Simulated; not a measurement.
# AlN/LiF: band offsets and transmission through a thin layer, part 5 of 5

Aim: the band alignment of AlN/LiF and what a thin layer of the second crystal passes. The lead is AlN rock salt(001) and the layer set into it LiF rock salt(001), on a common net of side 2.878 Å (+0.0 % and +0.0 % against typed lattice constants near PBE's). Layer spacings come from each crystal relaxed along the normal on that net, and the joins take the mean spacing. The first steps treat the bulk crystals alone. r2SCAN has lattice constants of its own, so the true strain differs.

r2SCAN DFT, plane waves, PAW files (the session's first sound run).

So far. Step 13 (Relaxing the interfaces): The largest force component on a free atom ends at 9.9e-4 eV/Å. Step 14 (T(E) with relaxed joins, stack AlN 9 / LiF 8, barrier …): At the listed wavevectors the lead's channels close after +0.04 eV and open again at +5.43 eV (grid energies). At +5.63 eV, 0.2 eV over the upper of these grid energies, the mean transmission is 0.072, and at -0.16 eV it is 1.8e-14. In the worse lead the potential repeats within 0.1 meV, which the program lets pass.

The structure was built from a prototype and need not be the compound's stable phase.

## Step 15: Band offsets on the relaxed joins

This step: Band offsets by the line-up of averaged potentials, r2SCAN DFT, plane waves, PAW files.

The spacings at the joins set the interface dipole, so the alignment is repeated on the relaxed stack.

Contents of align.yaml:

```yaml
offset:
  left: { bulk: { run: AlN.run }, window: [6.512, 10.525], period: 2.0066 }
  right: { bulk: { run: LiF.run }, window: [23.466, 27.405], period: 1.9695 }
  interface: { run: relaxed.run, axis: 3 }
```

The run is started by

```
$ dft align-bands align.yaml -- --threads 4 --pin off
```

Numbers of over 12 decimals in the logs are rounded to 6 here.

The log of the run:

```text
valence offset -5.330 eV, conduction offset -0.591 eV (right less left)
[...]
line-up +2.7743 eV
  of the cell's run: the potential's macroscopic average varies by 0.1242 eV from 23.466 to 27.405 Å, more than 0.03 eV: the crystal is too thin there to have an interior, or the window reaches out of it, or the period is not the layers'
```

Run time: 0.07 s. Hardware: 4 threads of Arm Neoverse V2, shared host.

This step gave:

```
valence-band offset                            : -5.330 eV
conduction-band offset                         : -0.5910 eV
line-up of the mean potentials                 : 2.774 eV
climb of the potential across the left window  : 3.88e-5 eV
climb of the potential across the right window : 0.006817 eV
```

The valence offset is -5.33 eV. The program warns that the averaged potential varies by up to 0.12 eV inside a window, over its limit of 0.03 eV, so these middles are not quite bulk-like. By hand: the valence edge lies +6.769 eV from the mean potential in the first crystal and -1.335 eV in the second, and the means differ by +2.774 eV across the join, so the offset is (-1.335) − (+6.769) + (+2.774) = -5.330 eV.

## Step 16: A repeat with changed settings

This step: r2SCAN DFT, plane waves, PAW files; ballistic transmission by layer matching, the first crystal as both leads; changed: scf.n_extra_bands = 16, scf.convergence.dr2_threshold = 1e-05, scf.initial_density.chi_scale = 0.0.

System of this step: AlN (9) / LiF (2). The cell holds 22 atoms: 9 N, 9 Al, 2 F and 2 Li. Cell: a = 2.878 Å, b = 2.878 Å, c = 22.092 Å, α = 86.3°, β = 86.3°, γ = 90.0°. Regions: 0: AlN, 18 atoms (9 N and 9 Al); 1: LiF, 4 atoms (2 F and 2 Li). The structure's axis is c.

This run repeats an earlier one, its twin (the barrier run, AlN 9 / LiF 2), with three settings changed (scf.n_extra_bands, scf.convergence.dr2_threshold, scf.initial_density.chi_scale; files written aside). It is meant to test whether the numerical route changes the result or only the time. Where the input is shown as a difference, that is against the step before, not the twin.

Contents of input.yaml:

```yaml
crystal:
  lattice:
    - [2.878, 0.0, 0.0]
    - [0.0, 2.878, 0.0]
    - [1.439, 1.439, 21.9983763076]
  atoms:
    - { symbol: "N", position: [0.0, 0.0, 0.0] }
    - { symbol: Al, position: [0.5, 0.5, 0.0] }
    - { symbol: "N", position: [0.4543922642, 0.4543922642, 0.0912154715] }
    - { symbol: Al, position: [-0.0456077358, -0.0456077358, 0.0912154715] }
    - { symbol: "N", position: [-0.0912154715, -0.0912154715, 0.1824309431] }
    - { symbol: Al, position: [0.4087845285, 0.4087845285, 0.1824309431] }
    - { symbol: "N", position: [0.3631767927, 0.3631767927, 0.2736464146] }
    - { symbol: Al, position: [-0.1368232073, -0.1368232073, 0.2736464146] }
    - { symbol: "N", position: [-0.1824309431, -0.1824309431, 0.3648618862] }
    - { symbol: Al, position: [0.3175690569, 0.3175690569, 0.3648618862] }
    - { symbol: "N", position: [0.2719613211, 0.2719613211, 0.4560773577] }
    - { symbol: Al, position: [-0.2280386789, -0.2280386789, 0.4560773577] }
    - { symbol: "N", position: [-0.2736464146, -0.2736464146, 0.5472928293] }
    - { symbol: Al, position: [0.2263535854, 0.2263535854, 0.5472928293] }
    - { symbol: "N", position: [0.1807458496, 0.1807458496, 0.6385083008] }
    - { symbol: Al, position: [-0.3192541504, -0.3192541504, 0.6385083008] }
    - { symbol: "N", position: [-0.3648618862, -0.3648618862, 0.7297237724] }
    - { symbol: Al, position: [0.1351381138, 0.1351381138, 0.7297237724] }
    - { symbol: F, position: [0.0899516514, 0.0899516514, 0.8200966971] }
    - { symbol: Li, position: [-0.4100483486, -0.4100483486, 0.8200966971] }
    - { symbol: F, position: [-0.4548135376, -0.4548135376, 0.9096270752] }
    - { symbol: Li, position: [0.0451864624, 0.0451864624, 0.9096270752] }
kpoints:
  mp_grid: { grid: [8, 8, 1] }
scf:
  occupations: { method: fixed }
  max_iter: 120
  n_extra_bands: 16
  convergence: { dr2_threshold: 1.0e-05 }
  initial_density: { chi_scale: 0.0 }
hamiltonian:
  xc: r2scan
output:
  eigenvalues: true
  transmission:
    leads: [[8, 10]]
    kpoints: [[0.0, 0.0]]
    e_range: [-1.5, 7.3]
    de: 0.11
  write_potential: true
  write_density: true
  volumetric_format: npy
```

The run is started by

```
$ dft run input.yaml --threads 4 --pin off --max-ram 10240MiB --backend cpu --events-out ev --progress --plain --runs-dir out
```

The log of the run:

```text
[...]
Crystal: 22 atoms, lattice volume = 182.210 Å³
Basis set: ecut = 500 eV, 4653 PW (Γ), exchange–correlation on 96×96×648 points (64 copies of the dense FFT grid, shifted against one another)
Bands: 62, of which v1, the nominal top of the filled ones, is band 46 counted from 1 (45 counted from 0)
Symmetry: 4 space group operations
k-points: 21 of 64
[...]
SCF iter   1: F=—  HF=-10401.152976 eV  |F-HF|=—  |Δ(HF+E_count)|=         —  Δρ=1.56e-1  dr2=5.02e1  dr2_τ=5.73e0  ethr=3.10e-3  ⟨swp⟩=5.8  Hψ=5056  notcnv=0  defer=258
[...]
SCF iter   7: F=-10389.081773 eV  HF=-10389.081774 eV  |F-HF|=3.52e-7  |Δ(HF+E_count)|=   1.65e-5  Δρ=5.66e-5  dr2=4.18e-6  dr2_τ=5.37e-7  ethr=1.09e-8  ⟨swp⟩=23.2  Hψ=10487  notcnv=0
SCF 1 converged in 7 iterations: F = -10389.081773 eV  dr2 = 4.18e-6
[...]
transmission: 3 of 30 steps passed
transmission: 11 of 30 steps passed
[...]
transmission: 30 of 30 steps passed
SCF converged after 7 iterations
Free energy (F): -10389.081773 eV
[...]
Internal energy: -10389.081773 eV  (E = F + TS)
E sigma→0 (E₀):  -10389.081773 eV
Fermi energy:    10.132554 eV
[...]
--- Band table (eV; the first three rows and the last of 21) ---
  k-point 0: bands = [... 42 lower, 9.8719, 9.8736, 10.1326, 10.1326, 14.9801, 15.7097, 16.0754, 16.2101, ... 12 higher]
  k-point 1: bands = [... 42 lower, 9.8066, 9.8453, 9.8767, 10.0810, 15.2666, 16.1188, 16.4564, 16.8992, ... 12 higher]
  k-point 2: bands = [... 42 lower, 9.4317, 9.4709, 9.7313, 9.8971, 15.6030, 16.8856, 17.0050, 17.3509, ... 12 higher]
  k-point 20: bands = [... 42 lower, 7.2479, 7.2526, 7.8130, 7.8286, 15.4638, 15.6161, 15.9617, 16.4505, ... 12 higher]
--- Transmission ---
  basis      : 89 plane waves across, 30 finite elements along
  points     : 1, as listed
[...]
channels       : 0.000000e0 a spin
[...]
slowest decay  : 0.3655 /Å at (0.0000, 0.0000)
  junction   : crystal 0 to crystal 0, 8.33 to 28.32 Å
    transmission   : 0.000000e0 a spin
[...]
```

It took 13 s on 4 threads; peak memory 1.1 GiB; 51 s of CPU time.

This number moved little. The mean transmission between -1.50 and +7.30 eV is 0.113 against 0.113 in the twin: no change within 1 %.

Side by side:

```tsv
quantity	this run	sound run	difference
free energy (eV)	-10389.08	-10389.08	1.4e-6
Fermi energy (eV)	10.133	10.133	-3.6e-4
gap on the k-mesh (eV)	4.8475	4.8470	5.6e-4
```

## Step 17: A repeat with changed settings

This step: r2SCAN DFT, plane waves, PAW files; ballistic transmission by layer matching, the first crystal as both leads; changed: scf.occupations.method = "fermi_dirac", scf.occupations.width = 0.001, basis.ecutwfc = "22.0 Ry".

This run repeats an earlier one, its twin (the barrier run, AlN 9 / LiF 2), with three settings changed (scf.occupations.method, scf.occupations.width, basis.ecutwfc; files written aside). It is meant to test how much rests on the smearing and whether the cutoff is converged. Where the input is shown as a difference, that is against the step before, not the twin.

input.yaml: that of step 16 with these lines changed.

```diff
@@ -31,7 +31,4 @@
 scf:
-  occupations: { method: fixed }
+  occupations: { method: fermi_dirac, width: 0.001 }
   max_iter: 120
-  n_extra_bands: 16
-  convergence: { dr2_threshold: 1.0e-05 }
-  initial_density: { chi_scale: 0.0 }
 hamiltonian:
@@ -48 +45,3 @@
   volumetric_format: npy
+basis:
+  ecutwfc: "22.0 Ry"
```

The log of the run:

```text
Warning: basis.ecutwfc = 299.325248705868 eV is below the records' recommended 500 eV, and the density's cutoff is lower with it unless basis.ecutrho_ratio is high enough to keep the records' density cutoff: compare with a run at a higher cutoff
[...]
Crystal: 22 atoms, lattice volume = 182.210 Å³
Basis set: ecut = 299.325248705868 eV, 2103 PW (Γ), exchange–correlation on 72×72×500 points (64 copies of the dense FFT grid, shifted against one another)
Bands: 68, of which v1, the nominal top of the filled ones, is band 46 counted from 1 (45 counted from 0)
Symmetry: 4 space group operations
k-points: 21 of 64
[...]
SCF iter   1: F=—  HF=-10383.873766 eV  |F-HF|=—  |Δ(HF+E_count)|=         —  Δρ=1.80e-2  dr2=1.75e-1  dr2_τ=1.41e0  ethr=1.77e-3  ⟨swp⟩=9.2  Hψ=8359  notcnv=0  defer=147
[...]
SCF iter   8: F=-10385.268181 eV  HF=-10385.268181 eV  |F-HF|=7.29e-9  |Δ(HF+E_count)|=   1.36e-8  Δρ=3.36e-6  dr2=1.70e-8  dr2_τ=2.36e-9  ethr=1.09e-10  ⟨swp⟩=18.6  Hψ=8043  notcnv=0
SCF 1 converged in 8 iterations: F = -10385.268181 eV  dr2 = 1.70e-8
[...]
transmission: 11 of 37 steps passed
transmission: 19 of 37 steps passed
[...]
transmission: 37 of 37 steps passed
SCF converged after 8 iterations
Free energy (F): -10385.268181 eV
[...]
Internal energy: -10385.268181 eV  (E = F + TS)
E sigma→0 (E₀):  -10385.268181 eV
Fermi energy:    12.550950 eV
[...]
--- Band table (eV; the first three rows and the last of 21) ---
  k-point 0: bands = [... 42 lower, 9.9039, 9.9039, 10.1588, 10.1588, 14.9424, 15.7029, 16.0607, 16.2254, ... 18 higher]
  k-point 1: bands = [... 42 lower, 9.8411, 9.8772, 9.9118, 10.1144, 15.2340, 16.1196, 16.4531, 16.8855, ... 18 higher]
  k-point 2: bands = [... 42 lower, 9.4581, 9.4971, 9.7591, 9.9287, 15.5725, 16.8934, 17.0015, 17.3571, ... 18 higher]
  k-point 20: bands = [... 42 lower, 7.2532, 7.2757, 7.8173, 7.8370, 15.4575, 15.6098, 15.9550, 16.4487, ... 18 higher]
--- Transmission ---
  basis      : 49 plane waves across, 37 finite elements along
  points     : 1, as listed
[...]
channels       : 0.000000e0 a spin
[...]
slowest decay  : 0.3675 /Å at (0.0000, 0.0000)
  junction   : crystal 0 to crystal 0, 8.33 to 28.32 Å
    transmission   : 0.000000e0 a spin
[...]
```

The job ended after 7.2 s (4 threads; peak memory 0.68 GiB).

Residual by cycle:

cycle, log10 residual and a bar from the least value:
```
        1       -0.8 ##############################
        2       -1.0 #############################
        3       -2.0 #########################
        4       -3.1 ####################
        5       -4.5 ##############
        6       -5.2 ###########
        7       -6.7 ####
        8       -7.8
```

The run finished with changed settings (scf.occupations.method = "fermi_dirac", scf.occupations.width = 0.001 and basis.ecutwfc = "22.0 Ry"); it serves as a test.

The two runs compared:

```tsv
quantity	this run	sound run	difference
free energy (eV)	-10385.27	-10389.08	3.81
Fermi energy (eV)	12.551	10.133	2.42
potential step in the lower lead (meV)	0.2	0.1	0.1
```

One result that differs is the potential step in the lower lead, 0.2 meV against 0.1 meV.

## Step 18: Results

| Quantity | Value |
| --- | --- |
| valence-band offset (barrier less lead) | -6.37 eV |
| conduction-band offset (barrier less lead) | -1.63 eV |
| valence-band offset, relaxed joins | -5.33 eV |
| conduction-band offset, relaxed joins | -0.591 eV |

What this shows: On joins as laid the valence offset is -6.37 eV and the conduction offset -1.63 eV. The gaps are staggered (type II): the layer blocks holes and collects electrons. Relaxing the joins moves the cell's gap from 3.90 to 5.05 eV. The offsets join the lowest edges, whatever their valley, so carriers of one wavevector can meet a higher barrier. On relaxed joins the offsets are -5.33 and -0.59 eV, of the same type. r2SCAN still narrows gaps, if less than LDA and GGA do, and that error enters the offsets. The transmission is the mean over the listed wavevectors alone, without spin-orbit coupling.

[Logs are printed without paths, hosts, clocks, repeated set-up lines and the standing remarks that a program may print on its own settings, such as how far it seeks lower states.]

[Hosts, paths, dates, database ids (printed as entryN), source tags and the programs' standing remarks are cut or masked in the printed files.]
